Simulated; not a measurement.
Computed results, one entry a study. Some values are withheld and marked by numbers in brackets.

```xyz
6
Lattice="2.694 2.694 0.000 -2.694 2.694 0.000 2.694 0.000 9.288" Properties=species:S:1:pos:R:3 pbc="T T T" subject="Lattice dynamics of (BaO)1(AgBr)2 [001] superlattice, started as rocksalt type" method="DFT PBEsol, scalar-relativistic, plane waves, PAW" program="unnamed code" settings_of_one_run="cutoff 420 eV, 8×8×8 k-mesh, fixed occupations" cost="4 runs, 59 min in all on 4 threads of Arm Neoverse N1, shared host (the runs of this entry)" notes="The structure was built from a prototype and need not be the compound’s stable phase. The program’s warnings: field response mesh resolution and symmetry narrowed by fft grid. With the field response the log warns that the k mesh is coarse for the force constants too, so the frequencies may not be converged. Spin-orbit coupling is left out, which can matter for the heavy elements here. The starting cell was built on a prototype and not taken from a measurement, so the phase need not exist. These are harmonic frequencies at zero temperature: anharmonic shifts, linewidths and thermal expansion are left out." space_group_after_relaxation_within_0p01_a="I4/mmm" volume_per_atom="22.5 Å³" gap_on_the_k_mesh="0.974 eV" highest_optical_mode_at_the_zone_centre_no_lo_to_term="[1]" top_of_the_zone_centre_spectrum_with_the_field="[2]" lowest_optical_zone_centre_mode="40.6 cm⁻¹" mean_high_frequency_dielectric_constant="5.61" mean_static_dielectric_constant="14.9" largest_born_charge_third_of_the_trace="2.59 e" imaginary_modes_at_gamma_the_only_wavevector_solved="none"
Ag    0.000    2.694    2.314
Ag    2.694    2.694    6.973
Ba    0.000    0.000    0.000
Br    2.694    2.694    3.193
Br    0.000    2.694    6.095
O     0.000    2.694    0.000
```

Fill in the bracketed values.

[1] highest optical mode at the zone centre (no LO-TO term) ((BaO)1(AgBr)2 [001] superlattice, started as rocksalt type): 345 cm⁻¹. Without the field, the optical modes at Γ span 41 to 345 cm⁻¹.
[2] top of the zone-centre spectrum with the field ((BaO)1(AgBr)2 [001] superlattice, started as rocksalt type): 374 cm⁻¹. With the macroscopic field of the longitudinal modes the top of the zone-centre spectrum lies at 374 cm⁻¹, against 345 cm⁻¹ without it.

[Logs are printed without paths, hosts, clocks, repeated set-up lines and the standing remarks that a program may print on its own settings, such as how far it seeks lower states.]

[Hosts, paths, dates, database ids (printed as entryN), source tags and the programs' standing remarks are cut or masked in the printed files.]
